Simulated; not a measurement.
# Re(0001) + 4 layers Pt(111) / 4.0 Å vacuum / Re(0001) under bias, part 2 of 2

How does Re(0001) + 4 layers Pt(111) / 4.0 Å vacuum / Re(0001) conduct as the bias rises, and where does the voltage fall?

unnamed code; plane-wave DFT, PBE, PAW files; density and current solved under bias between two reservoirs (Landauer), atoms on ideal sites; PAW set soft_1.

So far: Starting point; Under bias.

## 2. Under bias (continued)

ELF in the ca plane at fractional y = 0.667, with atoms of Re and Pt within 0.2 Å of it. It is the smooth field of the valence electrons, not physical close to the nuclei.

Ten even steps from '0' (0.06) to '9' (0.71), each cell a mean:
```
23345532233322345543200134443343255324433443
23345532233322345543200134443443355324444443
22344322345432234432100122354344344334345334
22233223477753223332100013799645433453599734
11122222578763223322100005988845544553887953
11122222578763223322100005978845544553887953
11233223477753222332100013799645433453699844
22344332345532233432100012455344333344355434
```
Columns run along c (16.0 Å, from fractional 0.45 to 0.68 of the cell), rows up along a (2.8 Å). Atoms in or near the plane, at fractional coordinates: Pt at (0.50, 0.33), Re at (0.59, 0.33), Re at (0.65, 0.33).

Electrostatic potential energy in the ca plane at fractional y = 0.667, with atoms of Re and Pt within 0.2 Å of it. With pseudopotentials it is smooth inside the atoms' cores, unlike the true potential.

Ten even steps from '0' (-54 eV) to '9' (20 eV), each cell a mean:
```
55799999999855789999999865689975589999999986
55799999999755789998999865689975689999999986
77899866799877899866789987799987799986689998
88998411479998998521379999999999999852148999
99997200169999998300048999999999999720016999
99997200169999998300048999999999999720016999
99998411379999998521269999999999999841137999
77899755799877899865689987899987799986579998
```
Columns run along c (16.0 Å, from fractional 0.31 to 0.54 of the cell; values clipped at the 3rd and 97th percentile), rows up along a (2.8 Å). Atoms in or near the plane, at fractional coordinates: Re at (0.35, 0.33), Re at (0.41, 0.33), Pt at (0.50, 0.33).

The biased cycles converged, and the potential of a lead differs from one period to the next by at most 125 meV, more than the few hundredths of an eV wanted.

By hand: at 1 V the transmission averages 0.133 per spin between −V/2 and V/2, so I ≈ G0 T V = 7.748×10⁻⁵ S × 0.133 × 1 V = 1.0e-5 A, against 1.0e-5 A from the program's sum.

## 3. Slope of the curve

This step: plane-wave DFT, PBE, PAW files; density and current solved under bias between two reservoirs (Landauer), differences of the sweep; PAW set soft_1.

The dI/dV by differences by bias:

| bias (V) | dI/dV by differences (G0 a cell) |
| --- | --- |
| -0.750 | 0.0652 |
| -0.250 | 0.128 |
| 0.250 | 0.133 |
| 0.750 | 0.134 |

Rectification, by row:

| \|V\| (V) | I(+V) / \|I(-V)\| |
| --- | --- |
| 0.5 | 1.037 |
| 1 | 1.381 |

## 4. The same junction, with changed settings

A repeat with a deliberate mistake in the input, to see how the program answers it.

This step: plane-wave DFT, PBE, PAW files; density and current solved under bias between two reservoirs (Landauer), atoms on ideal sites; changed: kpoints.mp_grid.grid = [8, 8, 4].

input.yaml reads:

```yaml
crystal:
  lattice:
    - [2.7608, 0.0, 0.0]
    - [-1.3804, 2.3909229348, 0.0]
    - [0.0, 0.0, 71.6923855848]
  atoms:
    - { symbol: Re, position: [0.3333333333, 0.6666666667, 0.0976393789] }
    - { symbol: Re, position: [0.6666666667, 0.3333333333, 0.1287319417] }
    - { symbol: Re, position: [0.3333333333, 0.6666666667, 0.1598245045] }
    - { symbol: Re, position: [0.6666666667, 0.3333333333, 0.1909170672] }
    - { symbol: Re, position: [0.3333333333, 0.6666666667, 0.22200963] }
    - { symbol: Re, position: [0.6666666667, 0.3333333333, 0.2531021928] }
    - { symbol: Re, position: [0.3333333333, 0.6666666667, 0.2841947556] }
    - { symbol: Re, position: [0.6666666667, 0.3333333333, 0.3152873184] }
    - { symbol: Re, position: [0.3333333333, 0.6666666667, 0.3463798812] }
    - { symbol: Re, position: [0.6666666667, 0.3333333333, 0.377472444] }
    - { symbol: Re, position: [0.3333333333, 0.6666666667, 0.4085650067] }
    - { symbol: Pt, position: [0.6666666667, 0.3333333333, 0.440044113] }
    - { symbol: Pt, position: [0.0, 0.0, 0.4719097628] }
    - { symbol: Pt, position: [0.3333333333, 0.6666666667, 0.5037754127] }
    - { symbol: Pt, position: [0.6666666667, 0.3333333333, 0.5356410625] }
    - { symbol: Re, position: [0.3333333333, 0.6666666667, 0.5914349933] }
    - { symbol: Re, position: [0.6666666667, 0.3333333333, 0.622527556] }
    - { symbol: Re, position: [0.3333333333, 0.6666666667, 0.6536201188] }
    - { symbol: Re, position: [0.6666666667, 0.3333333333, 0.6847126816] }
    - { symbol: Re, position: [0.3333333333, 0.6666666667, 0.7158052444] }
    - { symbol: Re, position: [0.6666666667, 0.3333333333, 0.7468978072] }
    - { symbol: Re, position: [0.3333333333, 0.6666666667, 0.77799037] }
    - { symbol: Re, position: [0.6666666667, 0.3333333333, 0.8090829328] }
    - { symbol: Re, position: [0.3333333333, 0.6666666667, 0.8401754955] }
    - { symbol: Re, position: [0.6666666667, 0.3333333333, 0.8712680583] }
    - { symbol: Re, position: [0.3333333333, 0.6666666667, 0.9023606211] }
kpoints:
  mp_grid: { grid: [8, 8, 4] }
hamiltonian:
  xc: pbe
  pseudopotentials: { kind: paw, paw: { folder: soft_1 } }
scf:
  occupations: { method: fermi_dirac, width: 0.1 }
  max_iter: 80
output:
  current_voltage:
    leads: [[4, 6], [19, 21]]
    bias: [0.5, -0.5, 1.0, -1.0]
    kmesh: [18, 18]
    de: 0.036
    electrode_ends: [14, 15]
  write_potential: true
  write_density: true
  volumetric_format: npy
```

Run with:

```
> dft run input.yaml --threads 4 --pin off --max-ram 15360MiB --backend cpu --events-out ev --progress --plain --runs-dir out
```

Numbers of over 12 decimals in the logs are rounded to 6 here.

The log of the run:

```text
Error: inconsistent input (output.current_voltage, kpoints.mp_grid): the cell ends in vacuum along the current: give the mesh one point along the third vector, the same at each shift
```

The job ended after 0.06 s (4 threads of Arm Neoverse V1, shared host; peak memory 0.068 GiB).

The program refused the input before any cycle.

The program's message: “Error: inconsistent input (output.current_voltage, kpoints.mp_grid): the cell ends in vacuum along the current: give the mesh one point along the third vector, the same at each shift”

The change that led to it: kpoints.mp_grid.grid = [8, 8, 4].

## 5. What came out

```json
{"conductance at 0 V": "1.1e14 S/m²", "current density at -1 V": "-1.14e14 A/m²", "current density at -0.5 V": "-7.54e13 A/m²", "current density at 0.5 V": "7.82e13 A/m²", "current density at 1 V": "1.57e14 A/m²", "voltage drop at 1 V": "0.890 V"}
```

What this shows: The junction passes 1.6e14 A/m² at 1 V and has a conductance of 1.1e14 S/m² at 0 V. With 0.098 G0 per surface cell the junction lies between tunnelling and contact. 89.0 % of the bias falls between the cuts in the two leads at 1 V, the rest at the reservoirs. From 0.5 to 1 V in size, I/V changes by a factor of 1.0 on the positive branch (near linear) and 0.75 on the negative one (sublinear). The conductance at 0 V is 0.73 times I/V at 0.5 V: the 0 V transmission averaged over the window of ±0.25 eV, 0.14, gives about that, though the curve under bias need not be the same point by point. The leads' potential fails to repeat by up to 125 meV, more than the few hundredths of an eV wanted. On every other k-point the current differs by up to 45 % (at 0.5 V), so the mesh isn't converged. Spin-orbit coupling is left out, which matters for Pt and Re. Pt(111) is compressed by 0.44 % in plane to fit Re(0001), at its own atomic volume.

[Logs are printed without paths, hosts, clocks, repeated set-up lines and the standing remarks that a program may print on its own settings, such as how far it seeks lower states.]

[Hosts, paths, dates, database ids (printed as entryN), source tags and the programs' standing remarks are cut or masked in the printed files.]
